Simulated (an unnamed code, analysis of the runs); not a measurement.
# (CH2)4 chain with amine ends, between Au (111) faces with adatoms

Wanted: the relaxed junction, T(E), conductance and thermopower.

Calculated with the unnamed code; DFT PBE, plane waves, PAW; relaxation of a junction, electrodes held but for their tips, in the first sound run; inputs show where later runs differ.

This is a report of a sequence of runs, with most program output left out.

### 1. Starting point

The cell holds 92 atoms: 74 Au, 2 N, 4 C and 12 H. Its edges and angles: a = 8.825 Å, b = 8.825 Å, c = 31.168 Å, α = 90.0°, β = 90.0°, γ = 60.0°. Electrodes: Au (111) 3x3 face with an adatom; the apex atoms were set 9.888 Å apart; the free molecule is NCCCCN. Regions: lower lead, 37 atoms (37 Au); bridge, 18 atoms (2 N, 4 C and 12 H); upper lead, 37 atoms (37 Au). The structure is stacked along c, and the current runs across the ab planes.

### 2. Relaxation of the scattering region

The bridge and the electrodes' tips relax, while 72 atoms stay at the lead's spacing, so that the ends still repeat as a lead.

input.yaml reads:

```yaml
crystal:
  lattice:
    - [8.8246926292, 0.0, 0.0]
    - [4.4123463146, 7.6424079975, 0.0]
    - [0.0, 0.0, 31.1681523076]
  atoms:
    - { symbol: Au, position: [0.722222222, 0.722222222, 0.0] }
    - { symbol: Au, position: [0.722222222, 0.055555556, 0.0] }
    - { symbol: Au, position: [0.722222222, 0.388888889, 0.0] }
    - { symbol: Au, position: [0.055555556, 0.722222222, 0.0] }
    - { symbol: Au, position: [0.055555556, 0.055555556, 0.0] }
    - { symbol: Au, position: [0.055555556, 0.388888889, 0.0] }
    - { symbol: Au, position: [0.388888889, 0.722222222, 0.0] }
    - { symbol: Au, position: [0.388888889, 0.055555556, 0.0] }
    - { symbol: Au, position: [0.388888889, 0.388888889, 0.0] }
    - { symbol: Au, position: [0.833333333, 0.833333333, 0.077058694] }
    - { symbol: Au, position: [0.833333333, 0.166666667, 0.077058694] }
    - { symbol: Au, position: [0.833333333, 0.5, 0.077058694] }
    - { symbol: Au, position: [0.166666667, 0.833333333, 0.077058694] }
    - { symbol: Au, position: [0.166666667, 0.166666667, 0.077058694] }
    - { symbol: Au, position: [0.166666667, 0.5, 0.077058694] }
    - { symbol: Au, position: [0.5, 0.833333333, 0.077058694] }
    - { symbol: Au, position: [0.5, 0.166666667, 0.077058694] }
    - { symbol: Au, position: [0.5, 0.5, 0.077058694] }
    - { symbol: Au, position: [0.944444444, 0.944444444, 0.154117389] }
    - { symbol: Au, position: [0.944444444, 0.277777778, 0.154117389] }
    - { symbol: Au, position: [0.944444444, 0.611111111, 0.154117389] }
    - { symbol: Au, position: [0.277777778, 0.944444444, 0.154117389] }
    - { symbol: Au, position: [0.277777778, 0.277777778, 0.154117389] }
    - { symbol: Au, position: [0.277777778, 0.611111111, 0.154117389] }
    - { symbol: Au, position: [0.611111111, 0.944444444, 0.154117389] }
    - { symbol: Au, position: [0.611111111, 0.277777778, 0.154117389] }
    - { symbol: Au, position: [0.611111111, 0.611111111, 0.154117389] }
    - { symbol: Au, position: [0.055555556, 0.055555556, 0.231176083] }
    - { symbol: Au, position: [0.055555556, 0.388888889, 0.231176083] }
    - { symbol: Au, position: [0.055555556, 0.722222222, 0.231176083] }
[... 7 lines left out ...]
    - { symbol: "N", position: [0.38860867, 0.500001719, 0.366521768] }
    - { symbol: C, position: [0.50666703, 0.500002803, 0.399250463] }
    - { symbol: C, position: [0.438117884, 0.500003872, 0.444269902] }
    - { symbol: C, position: [0.561878443, 0.500003593, 0.478671432] }
    - { symbol: C, position: [0.493329801, 0.500003723, 0.523690872] }
    - { symbol: "N", position: [0.611389493, 0.500002185, 0.556419554] }
    - { symbol: H, position: [0.267181131, 0.606480544, 0.370465915] }
    - { symbol: H, position: [0.373660132, 0.393523035, 0.37046631] }
    - { symbol: H, position: [0.636213715, 0.384550424, 0.394756403] }
    - { symbol: H, position: [0.520761148, 0.61545512, 0.394756057] }
    - { symbol: H, position: [0.423479749, 0.384495012, 0.448421576] }
    - { symbol: H, position: [0.30797134, 0.615513625, 0.448421383] }
    - { symbol: H, position: [0.576516272, 0.615512683, 0.474519857] }
    - { symbol: H, position: [0.692025074, 0.384494064, 0.474519846] }
    - { symbol: H, position: [0.479234467, 0.384552002, 0.528185022] }
    - { symbol: H, position: [0.363783713, 0.615456661, 0.528185183] }
    - { symbol: H, position: [0.732816739, 0.39352334, 0.552475011] }
    - { symbol: H, position: [0.626338263, 0.606481014, 0.552475479] }
[... 29 lines left out ...]
    - { symbol: Au, position: [0.611111111, 0.944444444, 0.922941306] }
    - { symbol: Au, position: [0.611111111, 0.277777778, 0.922941306] }
    - { symbol: Au, position: [0.944444444, 0.611111111, 0.922941306] }
    - { symbol: Au, position: [0.944444444, 0.944444444, 0.922941306] }
    - { symbol: Au, position: [0.944444444, 0.277777778, 0.922941306] }
    - { symbol: Au, position: [0.277777778, 0.611111111, 0.922941306] }
    - { symbol: Au, position: [0.277777778, 0.944444444, 0.922941306] }
    - { symbol: Au, position: [0.277777778, 0.277777778, 0.922941306] }
kpoints:
  mp_grid: { grid: [2, 2, 1] }
scf:
  occupations: { method: fermi_dirac, width: 0.1 }
hamiltonian:
  xc: pbe
relax:
  constraints:
    - { sites: [0, 1, 2, 3, 4, 5, 6, 7, 8, 9, 10, 11, 12, 13, 14, 15, 16, 17, 18, 19, 20, 21, 22, 23, 24, 25, 26, 27, 28, 29, 30, 31, 32, 33, 34, 35, 56, 57, 58, 59, 60, 61, 62, 63, 64, 65, 66, 67, 68, 69, 70, 71, 72, 73, 74, 75, 76, 77, 78, 79, 80, 81, 82, 83, 84, 85, 86, 87, 88, 89, 90, 91] }
  f_tol: 0.05
  max_steps: 35
```

Launch:

```
dft run input.yaml --threads 16 --pin off --max-ram 61440MiB --backend cuda --events-out ev --progress --plain --runs-dir out
```

The job ended after 27 s (1 × NVIDIA GB200 with 16 threads of Arm Neoverse V2, shared host; peak memory 1.9 GiB; 82 s of CPU time).

Relaxation path:

```tsv
step	energy less that of the first step (eV)	largest force component (eV/Å)
1	0.0000	0.8739
2	-0.1092	0.9470
3	-0.1952	0.1488
4	-0.1921	0.3535
5	-0.2020	0.0423
6	-0.2057	0.0586
7	-0.2076	0.0133
8	-0.2095	0.0848
9	-0.2109	0.0502
10	-0.2128	0.0606
11	-0.2140	0.0541
12	-0.2154	0.0551
13	-0.2162	0.0763
14	-0.2172	0.0568
15	-0.2182	0.0334
16	-0.2191	0.0493
```

Relaxation step 4 was tried and not accepted.

The atoms that moved most (Å):

```tsv
atom	dx	dy	dz	length
H54	-0.498	-0.474	0.194	0.715
H44	0.498	0.474	-0.194	0.715
H55	0.062	-0.554	0.174	0.584
H45	-0.062	0.554	-0.174	0.584
H51	-0.353	-0.340	0.024	0.491
H49	0.353	0.340	-0.024	0.491
H50	0.213	-0.429	0.051	0.481
H48	-0.213	0.429	-0.051	0.481
```

Numbers from this step:

| Quantity | Value |
| --- | --- |
| energy at zero smearing | -975006.5974 eV |

The largest force component on a free atom ends at 0.049 eV/Å, under the limit of 0.05. The apex atoms end 10.09 Å apart, and their nearest bridge atoms lie at 2.22 Å (Au–N) and 2.22 Å (Au–N).

### 3. Transmission between the leads

This step: DFT PBE, plane waves, PAW; transmission of a junction between electrodes (unnamed code).

The cell is now read as a scatterer between two semi-infinite leads, named by two sites one period apart. The scattering states in its self-consistent potential are matched to the leads' states at each energy. A mesh across the current samples the surface zone of the faces.

input.yaml reads:

```yaml
crystal:
  lattice:
    - [8.8246926292, 0.0, 0.0]
    - [4.4123463146, 7.6424079975, 0.0]
    - [0.0, 0.0, 31.1681523076]
  atoms:
    - { symbol: Au, position: [0.722222222, 0.722222222, 2.9e-09] }
    - { symbol: Au, position: [0.722222222, 0.055555556, 2.9e-09] }
    - { symbol: Au, position: [0.722222222, 0.388888889, 2.9e-09] }
    - { symbol: Au, position: [0.055555556, 0.722222222, 2.9e-09] }
    - { symbol: Au, position: [0.055555556, 0.055555556, 2.9e-09] }
    - { symbol: Au, position: [0.055555556, 0.388888889, 2.9e-09] }
    - { symbol: Au, position: [0.388888889, 0.722222222, 2.9e-09] }
    - { symbol: Au, position: [0.388888889, 0.055555556, 2.9e-09] }
    - { symbol: Au, position: [0.388888889, 0.388888889, 2.9e-09] }
    - { symbol: Au, position: [0.833333333, 0.833333333, 0.0770586974] }
    - { symbol: Au, position: [0.833333333, 0.166666667, 0.0770586974] }
    - { symbol: Au, position: [0.833333333, 0.5, 0.0770586974] }
    - { symbol: Au, position: [0.166666667, 0.833333333, 0.0770586974] }
    - { symbol: Au, position: [0.166666667, 0.166666667, 0.0770586974] }
    - { symbol: Au, position: [0.166666667, 0.5, 0.0770586974] }
    - { symbol: Au, position: [0.5, 0.833333333, 0.0770586974] }
    - { symbol: Au, position: [0.5, 0.166666667, 0.0770586974] }
    - { symbol: Au, position: [0.5, 0.5, 0.0770586974] }
    - { symbol: Au, position: [0.944444444, 0.944444444, 0.1541173919] }
    - { symbol: Au, position: [0.944444444, 0.277777778, 0.1541173919] }
    - { symbol: Au, position: [0.944444444, 0.611111111, 0.1541173919] }
    - { symbol: Au, position: [0.277777778, 0.944444444, 0.1541173919] }
    - { symbol: Au, position: [0.277777778, 0.277777778, 0.1541173919] }
    - { symbol: Au, position: [0.277777778, 0.611111111, 0.1541173919] }
    - { symbol: Au, position: [0.611111111, 0.944444444, 0.1541173919] }
    - { symbol: Au, position: [0.611111111, 0.277777778, 0.1541173919] }
    - { symbol: Au, position: [0.611111111, 0.611111111, 0.1541173919] }
    - { symbol: Au, position: [0.055555556, 0.055555556, 0.2311760859] }
    - { symbol: Au, position: [0.055555556, 0.388888889, 0.2311760859] }
    - { symbol: Au, position: [0.055555556, 0.722222222, 0.2311760859] }
[... 7 lines left out ...]
    - { symbol: "N", position: [0.3898331455, 0.5401569577, 0.3636266316] }
    - { symbol: C, position: [0.5136262609, 0.4986755931, 0.3994540482] }
    - { symbol: C, position: [0.4320932849, 0.5231910177, 0.4437550145] }
    - { symbol: C, position: [0.5679067151, 0.4768089823, 0.4791862974] }
    - { symbol: C, position: [0.4863737391, 0.5013244069, 0.5234872637] }
    - { symbol: "N", position: [0.6101668545, 0.4598430423, 0.5593146803] }
    - { symbol: H, position: [0.2926244252, 0.6685593615, 0.3642374136] }
    - { symbol: H, position: [0.3303327718, 0.4660481228, 0.3648695503] }
    - { symbol: H, position: [0.619431203, 0.3625360524, 0.3951515938] }
    - { symbol: H, position: [0.5735074437, 0.5813736855, 0.3957123707] }
    - { symbol: H, position: [0.3712888494, 0.4405855907, 0.4467932732] }
    - { symbol: H, position: [0.3257792068, 0.6599668396, 0.4476376493] }
    - { symbol: H, position: [0.6287111506, 0.5594144093, 0.4761480387] }
    - { symbol: H, position: [0.6742207932, 0.3400331604, 0.4753036626] }
    - { symbol: H, position: [0.4264925563, 0.4186263145, 0.5272289412] }
    - { symbol: H, position: [0.380568797, 0.6374639476, 0.5277897181] }
    - { symbol: H, position: [0.7073755748, 0.3314406385, 0.5587038983] }
    - { symbol: H, position: [0.6696672282, 0.5339518772, 0.5580717616] }
[... 29 lines left out ...]
    - { symbol: Au, position: [0.611111111, 0.944444444, 0.9229413089] }
    - { symbol: Au, position: [0.611111111, 0.277777778, 0.9229413089] }
    - { symbol: Au, position: [0.944444444, 0.611111111, 0.9229413089] }
    - { symbol: Au, position: [0.944444444, 0.944444444, 0.9229413089] }
    - { symbol: Au, position: [0.944444444, 0.277777778, 0.9229413089] }
    - { symbol: Au, position: [0.277777778, 0.611111111, 0.9229413089] }
    - { symbol: Au, position: [0.277777778, 0.944444444, 0.9229413089] }
    - { symbol: Au, position: [0.277777778, 0.277777778, 0.9229413089] }
kpoints:
  mp_grid: { grid: [4, 4, 1] }
scf:
  occupations: { method: fermi_dirac, width: 0.1 }
hamiltonian:
  xc: pbe
output:
  transmission:
    leads: [[83, 0]]
    e_range: [-1.54, 1.54]
    de: 0.035
    kmesh: [6, 6]
  dos: { projected: true, e_range: [-5, 4] }
  write_potential: true
  write_density: true
  volumetric_format: npy
  elf: true
```

It took 8.2 min on 1 × NVIDIA GB200 with 16 threads; peak memory 40 GiB.

Numbers from this step:

| Property | Result |
| --- | --- |
| energy at zero smearing | -975008.8791 eV |
| transmission at the energy nearest the Fermi level, one spin | 0.001930 |
| step of the lead's Hamiltonian | 28.7 meV |
| conductance of the junction | 0.002069 G₀ |
| conductance of the bulk lead, a 3×3 cell, mean over the mesh | 7.241 G₀ |
| channels of the bulk lead, one spin, mean over the mesh | 7.25 |

Transmission, one spin against energy, zero at the Fermi level:

```tsv
energy (eV)	transmission, one spin
-1.54	0.0138
-1.47	0.00701
-1.36	0.00446
-1.29	0.00370
-1.19	0.00306
-1.12	0.00281
-1.05	0.00266
-0.94	0.00259
-0.88	0.00250
-0.81	0.00242
-0.70	0.00229
-0.63	0.00239
-0.53	0.00307
-0.49	0.00321
-0.46	0.00296
-0.39	0.00247
-0.28	0.00253
-0.21	0.00299
-0.14	0.00573
-0.04	0.00207
0.00	0.00193
0.04	0.00189
0.14	0.00192
0.21	0.00199
0.28	0.0021
0.39	0.00250
0.42	0.00329
0.46	0.00205
0.53	0.00172
0.63	0.00183
0.70	0.00138
0.81	0.00129
0.88	0.00133
0.94	0.00139
1.05	0.00153
1.12	0.00165
1.19	0.00183
1.29	0.00220
1.36	0.00147
1.47	0.00195
1.54	0.00280
```

The open channels of the lead, one spin by energy, zero at the Fermi level:

energy (eV), open channels of the lead, one spin and a bar from the least value:
```
    -1.54       4.86 ##
    -1.47       4.69 
    -1.36       5.19 #####
    -1.29       5.19 #####
    -1.19       5.53 ########
    -1.12       5.53 ########
    -1.05       5.86 ###########
    -0.94       6.03 ############
    -0.88       6.03 ############
    -0.81       6.03 ############
    -0.70       6.03 ############
    -0.63       6.08 #############
    -0.53       6.42 ################
    -0.46       6.42 ################
    -0.39       6.42 ################
    -0.28       7.42 #########################
    -0.21       7.25 ########################
    -0.14       7.25 ########################
    -0.04       7.25 ########################
     0.00       7.25 ########################
     0.04       7.25 ########################
     0.14       7.25 ########################
     0.21       7.25 ########################
     0.28       7.25 ########################
     0.39       7.25 ########################
     0.46       7.25 ########################
     0.53       7.42 #########################
     0.63       7.75 ############################
     0.70       7.92 ##############################
     0.81       7.92 ##############################
     0.88       7.92 ##############################
     0.94       7.92 ##############################
     1.05       7.92 ##############################
     1.12       7.83 #############################
     1.19       7.83 #############################
     1.29       7.83 #############################
     1.36       7.50 ##########################
     1.47       7.83 #############################
     1.54       7.83 #############################
```

Transmission over wavevector across the current, first component and second component. At 0.0000 eV from the Fermi level, one spin.

Values in units of 1e-3, 6 rows by 6 columns:
```
2.1 2.0 2.0 2.1 2.6 2.2
2.0 1.9 2.4 0.7 0.7 2.4
1.9 2.0 0.8 0.2 0.8 2.0
2.0 2.4 0.7 0.7 2.4 1.9
2.1 2.2 2.6 2.1 2.0 2.0
2.5 2.7 2.7 2.5 2.7 2.7
```
Columns: wavevector across the current, first component (fraction of b1) from -0.5 to 0.333; rows upwards: second component (fraction of b2) from -0.5 to 0.333.

The planar mean of the electrostatic potential energy, less the Fermi level oscillates, so the rows of the table below give means over windows of 1 Å about each position, cut where the curve ends. Its first 14 maxima inside the range that stand out by 2 % of the span (Å: eV): 1.2: 0.881, 3.6: 0.939, 6.1: 0.923, 8.7: 2.84, 10.4: 3.31, 11.8: 1.56, 13.3: 1.86, 14.4: 1.26, 15.6: 1.96, 16.9: 1.56, 18.3: 3.3, 20.2: 2.82, 22.8: 0.931, 25.3: 0.783. Its first 14 minima: 2.5: -16.1, 4.8: -16.2, 7.2: -16.0, 9.4: 2.22, 11.5: 1.04, 12.3: 0.655, 14.0: 0.487, 14.9: 0.417, 16.3: 0.613, 17.3: 0.909, 19.5: 2.25, 21.6: -15.9, 24.1: -15.8, 26.4: -16.2.

Planar mean of the electrostatic potential energy, less the Fermi level against z; means over each step:

```tsv
z (Å)	planar mean of the electrostatic potential energy, less the Fermi level (eV)
0	-13.8
1	-2.68
2	-10.8
3	-7.82
4	-4.89
5	-13.1
6	-1.51
7	-13.0
8	-4.09
9	2.47
10	2.81
11	2.03
12	1.11
13	1.51
14	0.877
15	0.999
16	1.33
17	1.20
18	2.54
19	2.58
20	2.45
21	-8.08
22	-10.1
23	-2.92
24	-14.0
25	-2.21
26	-11.3
27	-7.35
28	-5.28
29	-12.8
30	-1.93
31	-11.5
```

By hand: the program gives 2.3770 × 10^11 S/m² over the cell's cross-section of 67.44 Å² = 6.744 × 10^-19 m², so one cell conducts 1.603 × 10^-7 S. Divided by G0 = 2e²/h = 7.748 × 10^-5 S this is 0.00207 G0, a resistance of 6238 kΩ.

The conductance is 0.00207 G₀. The value hangs on where a semilocal functional puts the molecule's levels, which is known only roughly. The lead's Hamiltonian steps by 28.7 meV, which the program calls too much for a lead. The largest term of the program's error estimate is 162 %, from band edges of the leads and from resonances.

### 4. Landauer integrals

This step: Landauer integrals over the computed T(E), interpolated linearly between its energies (analysis of the runs above).

Conductance and thermopower are moments of T(E) over the thermal window; sliding the window along E stands for a gate that leaves T(E) rigid.

This step gave:

| Property | Result |
| --- | --- |
| conductance at 300 K, interpolated from T(E) | 0.002082 G₀ |
| thermopower at 300 K | 22.72 μV/K |
| Lorenz number over L0 | 1.203 |

T(E) held rigid; rough near sharp steps of T(E). The conductance at 300 K by shift of the leads' level:

shift of the leads' level (eV), conductance at 300 K (G₀) and a bar from the least value:
```
   -1.200    0.00314 #################
   -1.100    0.00279 ##############
   -0.950    0.00258 ############
   -0.850    0.00247 ###########
   -0.750    0.00236 ##########
   -0.650    0.00240 ##########
   -0.500    0.00298 ################
   -0.400    0.00262 ############
   -0.300    0.00258 ############
   -0.150    0.00450 ##############################
   -0.050    0.00261 ############
    0.050    0.00193 ######
    0.150    0.00194 ######
    0.300    0.00218 ########
    0.400    0.00255 ############
    0.500    0.00191 ######
    0.650    0.00176 ####
    0.750    0.00135 
    0.850    0.00132 
    0.950    0.00140 #
    1.100    0.00162 ###
    1.200    0.00185 #####
```

(Continued in part 2 of 2.)

[Logs are printed without paths, hosts, clocks, repeated set-up lines and the standing remarks that a program may print on its own settings, such as how far it seeks lower states.]

[Hosts, paths, dates, database ids (printed as entryN), source tags and the programs' standing remarks are cut or masked in the printed files.]
